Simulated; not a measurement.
# I(V) of Cr(100) / 2 layers LiF / Cr(100), part 2 of 2

Wanted: I(V), the biased transmission and the potential profile of Cr(100) / 2 layers LiF / Cr(100).

unnamed code; plane-wave DFT, PBE+D3(BJ), PAW files; relaxation of a short slab with its lowest layers held; PAW set soft_1 (the session's first sound run).

So far. Step 2 (Relaxation of a short slab): One spacing between layers goes from 2.90 Å at the start to 2.03 Å. The largest force component on a free atom ends at 0.0012 eV/Å, under the tolerance of 0.03, after 18 steps.

## 3. The bias sweep

Bulk layers are now laid under and over the relaxed middle, so that the leads repeat exactly. The density is solved on a 7×7 mesh with one point along the slab's normal, since vacuum closes the cell; the transmission takes a finer 18×18 mesh, because tunnelling weighs small parts of the zone. The current is taken at 300 K, and the energy step of 0.036 eV resolves that Fermi function; the density is filled with the wider smearing of 0.1 eV, which the coarser mesh needs. The outer part of each lead acts as a reservoir.

This step: plane-wave DFT, PBE, PAW files; density and current solved under bias between two reservoirs (Landauer), middle relaxed in a short slab, bulk layers laid on; PAW set soft_1.

System of this step: Cr(100) / 2 layers LiF / Cr(100). The cell holds 35 atoms: 31 Cr, 2 F and 2 Li. Cell: a = 2.884 Å, b = 2.884 Å, c = 61.493 Å, α = 90.0°, β = 90.0°, γ = 90.0°. It derives from LiF and Cr. Regions: left lead, 16 atoms (16 Cr); barrier, 4 atoms (2 F and 2 Li); right lead, 15 atoms (15 Cr). Vacuum lies along c.

File input.yaml:

```yaml
crystal:
  lattice:
    - [2.8839, 0.0, 0.0]
    - [0.0, 2.8839, 0.0]
    - [0.0, 0.0, 61.4929529462]
  atoms:
    - { symbol: Cr, position: [0.5, 0.5, 0.113834182] }
    - { symbol: Cr, position: [0.0, 0.0, 0.1372832104] }
    - { symbol: Cr, position: [0.5, 0.5, 0.1607322388] }
    - { symbol: Cr, position: [0.0, 0.0, 0.1841812672] }
    - { symbol: Cr, position: [0.5, 0.5, 0.2076302956] }
    - { symbol: Cr, position: [0.0, 0.0, 0.231079324] }
    - { symbol: Cr, position: [0.5, 0.5, 0.2545283524] }
    - { symbol: Cr, position: [0.0, 0.0, 0.2779773808] }
    - { symbol: Cr, position: [0.5, 0.5, 0.3014264092] }
    - { symbol: Cr, position: [0.0, 0.0, 0.3248754376] }
    - { symbol: Cr, position: [0.5, 0.5, 0.348324466] }
    - { symbol: Cr, position: [0.0, 0.0, 0.3717734944] }
    - { symbol: Cr, position: [0.5, 0.5, 0.3952225228] }
    - { symbol: Cr, position: [0.0, 0.0, 0.4186715512] }
    - { symbol: Cr, position: [0.5, 0.5, 0.4426764492] }
    - { symbol: Cr, position: [0.0, 0.0, 0.4622952523] }
    - { symbol: F, position: [0.0, 0.0, 0.4969970922] }
    - { symbol: Li, position: [0.5, 0.5, 0.4953489697] }
    - { symbol: F, position: [0.5, 0.5, 0.5281093979] }
    - { symbol: Li, position: [0.0, 0.0, 0.5300216131] }
    - { symbol: Cr, position: [0.5, 0.5, 0.5629567488] }
    - { symbol: Cr, position: [0.0, 0.0, 0.5813284488] }
    - { symbol: Cr, position: [0.5, 0.5, 0.6047774772] }
    - { symbol: Cr, position: [0.0, 0.0, 0.6282265056] }
    - { symbol: Cr, position: [0.5, 0.5, 0.651675534] }
    - { symbol: Cr, position: [0.0, 0.0, 0.6751245624] }
    - { symbol: Cr, position: [0.5, 0.5, 0.6985735908] }
    - { symbol: Cr, position: [0.0, 0.0, 0.7220226192] }
    - { symbol: Cr, position: [0.5, 0.5, 0.7454716476] }
    - { symbol: Cr, position: [0.0, 0.0, 0.768920676] }
    - { symbol: Cr, position: [0.5, 0.5, 0.7923697044] }
    - { symbol: Cr, position: [0.0, 0.0, 0.8158187328] }
    - { symbol: Cr, position: [0.5, 0.5, 0.8392677612] }
    - { symbol: Cr, position: [0.0, 0.0, 0.8627167896] }
    - { symbol: Cr, position: [0.5, 0.5, 0.886165818] }
kpoints:
  mp_grid: { grid: [7, 7, 1] }
hamiltonian:
  xc: pbe
  pseudopotentials: { kind: paw, paw: { folder: soft_1 } }
scf:
  occupations: { method: fermi_dirac, width: 0.1 }
  max_iter: 80
output:
  current_voltage:
    leads: [[5, 7], [28, 30]]
    bias: [0.25, 0.5, 1.0]
    kmesh: [18, 18]
    de: 0.036
    electrode_ends: [15, 20]
  write_potential: true
  write_density: true
  volumetric_format: npy
  elf: true
```

Command:

```sh
dft run input.yaml --threads 4 --pin off --max-ram 15360MiB --backend cpu --events-out ev --progress --plain --runs-dir out
```

Numbers of over 12 decimals in the logs are rounded to 6 here.

The log of the run:

```text
[...]
Crystal: 35 atoms, lattice volume = 511.429 Å³
Basis set: ecut = 420 eV, 9977 PW (Γ)
Bands: 273, of which v1, the nominal top of the filled ones, is band 227 counted from 1 (226 counted from 0)
Symmetry: 8 space group operations
[...]
k-points: 10 of 49
[...]
SCF iter   1: F=—  HF=-106792.941873 eV  |F-HF|=—  |Δ(HF+E_count)|=         —  Δρ=2.22e-1  dr2=1.52e3  ethr=3.10e-3  ⟨swp⟩=7.2  Hψ=11004  notcnv=0
[...]
SCF iter  18: F=-106734.787595 eV  HF=-106734.787595 eV  |F-HF|=8.34e-8  |Δ(HF+E_count)|=   4.71e-8  Δρ=1.74e-6  dr2=9.35e-8  ethr=2.20e-11  ⟨swp⟩=15.2  Hψ=10242  notcnv=0
SCF 1 converged in 18 iterations: F = -106734.787595 eV  dr2 = 9.35e-8
[...]
bias +0 V, iteration  1: dr2 2.59e-2 eV, mean Fermi level 13.1717 eV
bias +0 V, iteration  2: dr2 7.28e-3 eV, mean Fermi level 13.1751 eV
bias +0 V, iteration  3: dr2 1.70e-3 eV, mean Fermi level 13.1732 eV
bias +0 V, iteration  4: dr2 4.52e-4 eV, mean Fermi level 13.1733 eV
bias +0 V, iteration  5: dr2 1.75e-4 eV, mean Fermi level 13.1736 eV
bias +0 V, iteration  6: dr2 1.33e-5 eV, mean Fermi level 13.1738 eV
bias +0 V, iteration  7: dr2 5.27e-7 eV, mean Fermi level 13.1740 eV
bias +0 V, iteration  8: dr2 1.54e-7 eV, mean Fermi level 13.1740 eV
bias +0 V, iteration  9: dr2 5.38e-8 eV, mean Fermi level 13.1741 eV
bias +0.25 V, iteration  1: dr2 2.97e2 eV, mean Fermi level 13.1708 eV
bias +0.25 V, iteration  2: dr2 6.64e1 eV, mean Fermi level 13.1720 eV
bias +0.25 V, iteration  3: dr2 7.79e-1 eV, mean Fermi level 13.1673 eV
bias +0.25 V, iteration  4: dr2 1.13e-2 eV, mean Fermi level 13.1714 eV
bias +0.25 V, iteration  5: dr2 1.78e-3 eV, mean Fermi level 13.1707 eV
bias +0.25 V, iteration  6: dr2 6.08e-4 eV, mean Fermi level 13.1707 eV
bias +0.25 V, iteration  7: dr2 1.85e-4 eV, mean Fermi level 13.1708 eV
bias +0.25 V, iteration  8: dr2 5.23e-5 eV, mean Fermi level 13.1709 eV
bias +0.25 V, iteration  9: dr2 1.13e-5 eV, mean Fermi level 13.1709 eV
bias +0.25 V, iteration 10: dr2 6.52e-7 eV, mean Fermi level 13.1709 eV
bias +0.25 V, iteration 11: dr2 1.44e-7 eV, mean Fermi level 13.1709 eV
bias +0.25 V, iteration 12: dr2 2.35e-8 eV, mean Fermi level 13.1709 eV
bias +0.5 V, iteration  1: dr2 1.82e-3 eV, mean Fermi level 13.1677 eV
bias +0.5 V, iteration  2: dr2 6.51e-4 eV, mean Fermi level 13.1677 eV
bias +0.5 V, iteration  3: dr2 8.63e-5 eV, mean Fermi level 13.1676 eV
bias +0.5 V, iteration  4: dr2 1.65e-5 eV, mean Fermi level 13.1676 eV
bias +0.5 V, iteration  5: dr2 3.11e-6 eV, mean Fermi level 13.1676 eV
bias +0.5 V, iteration  6: dr2 2.47e-7 eV, mean Fermi level 13.1676 eV
bias +0.5 V, iteration  7: dr2 8.44e-8 eV, mean Fermi level 13.1676 eV
bias +1 V, iteration  1: dr2 9.87e-4 eV, mean Fermi level 13.1613 eV
bias +1 V, iteration  2: dr2 8.40e-5 eV, mean Fermi level 13.1613 eV
bias +1 V, iteration  3: dr2 1.90e-5 eV, mean Fermi level 13.1612 eV
bias +1 V, iteration  4: dr2 2.17e-6 eV, mean Fermi level 13.1612 eV
bias +1 V, iteration  5: dr2 8.89e-7 eV, mean Fermi level 13.1612 eV
bias +1 V, iteration  6: dr2 7.28e-7 eV, mean Fermi level 13.1612 eV
bias +1 V, iteration  7: dr2 3.60e-7 eV, mean Fermi level 13.1612 eV
bias +1 V, iteration  8: dr2 9.59e-8 eV, mean Fermi level 13.1612 eV
transmission: 176 of 1760 steps passed
transmission: 352 of 1760 steps passed
[...]
transmission: 1760 of 1760 steps passed
[...]
SCF converged after 18 iterations
Free energy (F): -106734.787595 eV
[...]
Internal energy: -106733.706673 eV  (E = F + TS)
E sigma→0 (E₀):  -106734.247134 eV
Entropy (-TS):   -1.080922 eV (-30.883 meV/atom)
Fermi energy:    13.172720 eV
[...]
--- Band table (eV; the first three rows and the last of 10) ---
  k-point 0: bands = [... 223 lower, 12.8495, 12.8905, 12.9471, 12.9471, 12.9591, 12.9946, 12.9951, 13.0564, ... 42 higher]
  k-point 1: bands = [... 223 lower, 13.0400, 13.0717, 13.1734, 13.1806, 13.1811, 13.2577, 13.2705, 13.2811, ... 42 higher]
  k-point 2: bands = [... 223 lower, 12.9525, 13.0172, 13.0823, 13.2087, 13.2911, 13.3101, 13.3394, 13.4166, ... 42 higher]
  k-point 9: bands = [... 223 lower, 13.8341, 13.8610, 13.9131, 14.0024, 14.0832, 14.0835, 14.0845, 14.0847, ... 42 higher]
--- Current–voltage curve ---
  leads      : [5, 7] from 7.00 to 25.75 and [28, 30] from 35.75 to 54.49 Å, reservoirs outside 18.93 and 42.56
  electrodes : end at 28.43 and 34.62 Å
  density    : 529 bands, filled at a thermal energy of 1.000e-1 eV; current at 300 K
  bias (V)   current (A)   every other point   every other energy   edges, levels   drop (V)   electrons moved   misfit (meV)   iterations
        +0      0.0000e0            0.0000e0             0.0000e0        0.0000e0     +0.000            0.00e0           69.0   9
     +0.25     3.1473e-8           4.2142e-8            3.1476e-8       3.7309e-9     +0.249           3.32e-3           68.7   12
      +0.5     6.7442e-8           7.8727e-8            6.7493e-8       1.7273e-9     +0.497           6.77e-3           68.2   7
        +1     9.9903e-8           1.0087e-7            9.9432e-8       9.2346e-8     +0.995           1.36e-2           67.4   8
  At 0 V the conductance is 1.0529e-7 S, 1.2659e12 S/m².
```

Elapsed: 27 min, on 4 threads of Arm Neoverse V2, shared host; peak memory 6.5 GiB; 1.7 h of CPU time.

Numbers from this step:

```
free energy                               : -106734.7876 eV
energy at zero smearing                   : -106734.2471 eV
Fermi energy                              : 13.17 eV
conductance at 0 V                        : 1.27e12 S/m²
conductance at 0 V per cell               : 0.001359 G₀
current at 0.25 V                         : 3.15e-8 A
voltage drop at 0.25 V                    : 0.2487 V
current at 0.5 V                          : 6.74e-8 A
voltage drop at 0.5 V                     : 0.4975 V
current at 1 V                            : 9.99e-8 A
voltage drop at 1 V                       : 0.9951 V
cell area                                 : 8.317 Å²
I/V at the lowest positive bias, per cell : 0.001625 G₀
```

Cell area 8.317 Å². Current through one cell, I against bias:

```csv
bias (V),"current through one cell, I (nA)"
0.000,0
0.250,31.5
0.500,67.4
1.000,99.9
```

Curves for up to five of the biases; the window between the two Fermi levels is ±V/2. Table of transmission per spin, zone mean by energy, zero at the mean Fermi level; read off at these points:

```
energy (eV)      0 V   0.25 V    0.5 V      1 V
     -0.792        -        -        -   0.0127
     -0.720        -        -        -   0.0138
     -0.648        -        -        -  0.00434
     -0.612        -        -        -  0.00277
     -0.540        -        -  0.00634  0.00239
     -0.468        -        -  0.00657  0.00195
     -0.396        -  0.00491  0.00396  0.00301
     -0.360        -  0.00433  0.00277  0.00158
     -0.288   0.0190  0.00363  0.00266  0.00146
     -0.216   0.0384  0.00325  0.00222  0.00149
     -0.144  0.00255  0.00242  0.00286  0.00146
     -0.108  0.00188  0.00305  0.00233  0.00131
     -0.036  0.00121  0.00178  0.00168  0.00120
      0.000  0.00131  0.00110  0.00172  0.00115
      0.036  0.00142  0.00104  0.00424   9.4e-4
      0.108  0.00115  0.00101   9.5e-4   9.9e-4
      0.144  0.00110  0.00104  0.00101   9.5e-4
      0.216  0.00103   9.8e-4   8.5e-4  0.00117
      0.288   9.8e-4  0.00106   6.8e-4  0.00132
      0.360        -   8.5e-4   6.1e-4   3.3e-4
      0.396        -   7.2e-4   6.0e-4   3.1e-4
      0.468        -        -   4.8e-4   3.7e-4
      0.540        -        -   5.0e-4   6.8e-4
      0.612        -        -        -   6.6e-4
      0.648        -        -        -   6.7e-4
      0.720        -        -        -   9.8e-4
      0.792        -        -        -  0.00220
```

The open channels of the leads at 0 V, zone mean by energy, zero at the Fermi level:

| energy (eV) | channels left | channels right |
| --- | --- | --- |
| -0.288 | 1.19 | 1.22 |
| -0.252 | 1.22 | 1.22 |
| -0.216 | 1.19 | 1.22 |
| -0.180 | 1.23 | 1.19 |
| -0.144 | 1.23 | 1.23 |
| -0.108 | 1.31 | 1.28 |
| -0.072 | 1.43 | 1.40 |
| -0.036 | 1.35 | 1.41 |
| 0.000 | 1.29 | 1.31 |
| 0.036 | 1.34 | 1.29 |
| 0.072 | 1.33 | 1.36 |
| 0.108 | 1.33 | 1.38 |
| 0.144 | 1.34 | 1.34 |
| 0.180 | 1.28 | 1.35 |
| 0.216 | 1.55 | 1.55 |
| 0.252 | 1.60 | 1.60 |
| 0.288 | 1.69 | 1.62 |

The Hartree potential energy less that at 0 V, planar mean by z:

| z (Å) | 0.25 V (eV) | 0.5 V (eV) | 1 V (eV) |
| --- | --- | --- | --- |
| 2 | 0.0470 | 0.0940 | 0.190 |
| 4 | 0.0967 | 0.193 | 0.388 |
| 6 | 0.124 | 0.248 | 0.497 |
| 8 | 0.122 | 0.244 | 0.487 |
| 10 | 0.122 | 0.244 | 0.487 |
| 12 | 0.122 | 0.244 | 0.487 |
| 14 | 0.122 | 0.243 | 0.487 |
| 16 | 0.121 | 0.243 | 0.486 |
| 18 | 0.121 | 0.243 | 0.486 |
| 20 | 0.122 | 0.243 | 0.487 |
| 22 | 0.122 | 0.244 | 0.487 |
| 24 | 0.121 | 0.243 | 0.486 |
| 26 | 0.121 | 0.243 | 0.486 |
| 28 | 0.121 | 0.243 | 0.486 |
| 30 | 0.0777 | 0.159 | 0.317 |
| 32 | -0.0344 | -0.0692 | -0.140 |
| 34 | -0.123 | -0.250 | -0.503 |
| 36 | -0.126 | -0.254 | -0.509 |
| 38 | -0.127 | -0.255 | -0.511 |
| 40 | -0.128 | -0.255 | -0.511 |
| 42 | -0.127 | -0.254 | -0.509 |
| 44 | -0.127 | -0.254 | -0.508 |
| 46 | -0.128 | -0.255 | -0.510 |
| 48 | -0.128 | -0.256 | -0.512 |
| 50 | -0.128 | -0.257 | -0.513 |
| 52 | -0.128 | -0.256 | -0.514 |
| 54 | -0.128 | -0.256 | -0.512 |
| 56 | -0.130 | -0.259 | -0.517 |
| 58 | -0.0925 | -0.185 | -0.368 |
| 60 | -0.0422 | -0.0843 | -0.167 |

Electrostatic potential energy in the ca plane at fractional y = 0.500, with atoms of Cr and Li and F within 0.2 Å of it. With pseudopotentials it is smooth inside the atoms' cores, unlike the true potential.

Ten even steps from '0' (-22 eV) to '9' (15 eV), each cell a mean:
```
99998999999999999999999998999999899999998999
99863479999988899998999743589974358999743589
99610027999952379821387200169830015998300159
99402106999830059500076012048711203897112038
99501117999841169600187111048720104897101049
99731158999976689964798511379852137999511379
99987789999999999999999877899987789999877899
99999999999999999999999999999999999999999999
```
Columns run along c (16.0 Å, from fractional 0.42 to 0.68 of the cell; values clipped at the 3rd and 97th percentile), rows up along a (2.9 Å). Atoms in or near the plane, at fractional coordinates: Cr at (0.44, 0.50), Li at (0.50, 0.50), F at (0.53, 0.50), Cr at (0.56, 0.50), Cr at (0.60, 0.50), Cr at (0.65, 0.50).

Valence density in the ca plane at fractional y = 0.500, with atoms of Cr and Li and F within 0.2 Å of it. It is the smooth field of the valence electrons, not physical close to the nuclei.

Values in e/Å³, 5 rows by 16 columns, each cell a mean:
```
 0  0  0  0  0  0  0  0  0  0  0  0  0  0  0  0
 0  5  2  0  1  1  2  2  2  4  0  5  2  0  5  1
 0 11  3  0  2  2  4  5  4 10  0 11  3  0 12  2
 0  2  1  0  0  0  1  1  1  2  0  2  1  0  2  1
 0  0  0  0  0  0  0  0  0  0  0  0  0  0  0  0
```
Columns run along c (16.0 Å, from fractional 0.42 to 0.68 of the cell), rows up along a (2.9 Å). Atoms in or near the plane, at fractional coordinates: Cr at (0.44, 0.50), Li at (0.50, 0.50), F at (0.53, 0.50), Cr at (0.56, 0.50), Cr at (0.60, 0.50), Cr at (0.65, 0.50).

ELF in the ca plane at fractional y = 0.500, with atoms of Cr and Li and F within 0.2 Å of it. It is the smooth field of the valence electrons, not physical close to the nuclei.

Ten even steps from '0' (0.01) to '9' (0.98), each cell a mean:
```
44442223444322244442000000011001222344432234
34421112344211223543000001466410122234312212
24224652242246522453014203787730366324235641
13226873132268731453059604866741588513148851
13225863132257631453038504777740477423247751
24323332343133323453001002677620233224223322
44431112444311134442000000244201111244321123
43444344434433444432000000000002344443443344
```
Columns run along c (16.0 Å, from fractional 0.37 to 0.63 of the cell), rows up along a (2.9 Å). Atoms in or near the plane, at fractional coordinates: Cr at (0.40, 0.50), Cr at (0.44, 0.50), Li at (0.50, 0.50), F at (0.53, 0.50), Cr at (0.56, 0.50), Cr at (0.60, 0.50).

The biased cycles converged, and the potential of a lead differs from one period to the next by at most 69 meV, more than the few hundredths of an eV wanted.

By hand: at 1 V the transmission averages 0.00123 per spin between −V/2 and V/2, so I ≈ G0 T V = 7.748×10⁻⁵ S × 0.00123 × 1 V = 9.5e-8 A, against 1.0e-7 A from the program's sum.

## 4. Slope of the curve

This step: plane-wave DFT, PBE, PAW files; density and current solved under bias between two reservoirs (Landauer), differences of the sweep; PAW set soft_1.

Table of dI/dV by differences by bias:

| bias (V) | dI/dV by differences (G0 a cell) |
| --- | --- |
| 0.125 | 0.00162 |
| 0.375 | 0.00186 |
| 0.750 | 8.4e-4 |

## 5. Outcome

* conductance at 0 V: 1.3e12 S/m²
* current density at 0.25 V: 3.78e11 A/m²
* current density at 0.5 V: 8.11e11 A/m²
* current density at 1 V: 1.20e12 A/m²
* voltage drop at 1 V: 0.995 V

The junction passes 1.2e12 A/m² at 1 V and has a conductance of 1.3e12 S/m² at 0 V. With 0.0014 G0 per surface cell the junction is in the tunnelling regime. 99.5 % of the bias falls between the cuts in the two leads at 1 V, the rest at the reservoirs. I/V changes by a factor of 0.79 from 0.25 to 1 V: the curve is sublinear. The leads' potential fails to repeat by up to 69 meV, more than the few hundredths of an eV wanted. The program's estimate of what unresolved edges and levels may hide is 0.92 times the current at worst; it passes a fifth at 1 V, so those currents, and ratios taken from them, are uncertain by as much. On every other k-point the current differs by up to 34 % (at 0.25 V), so the mesh isn't converged. A semilocal functional makes the barrier's gap too small, which is expected to leave the current too high. The runs have no spin polarisation, although Cr can order magnetically, which would change the channels. The LiF is strained by 1.3 % in plane.

[Logs are printed without paths, hosts, clocks, repeated set-up lines and the standing remarks that a program may print on its own settings, such as how far it seeks lower states.]

[Hosts, paths, dates, database ids (printed as entryN), source tags and the programs' standing remarks are cut or masked in the printed files.]
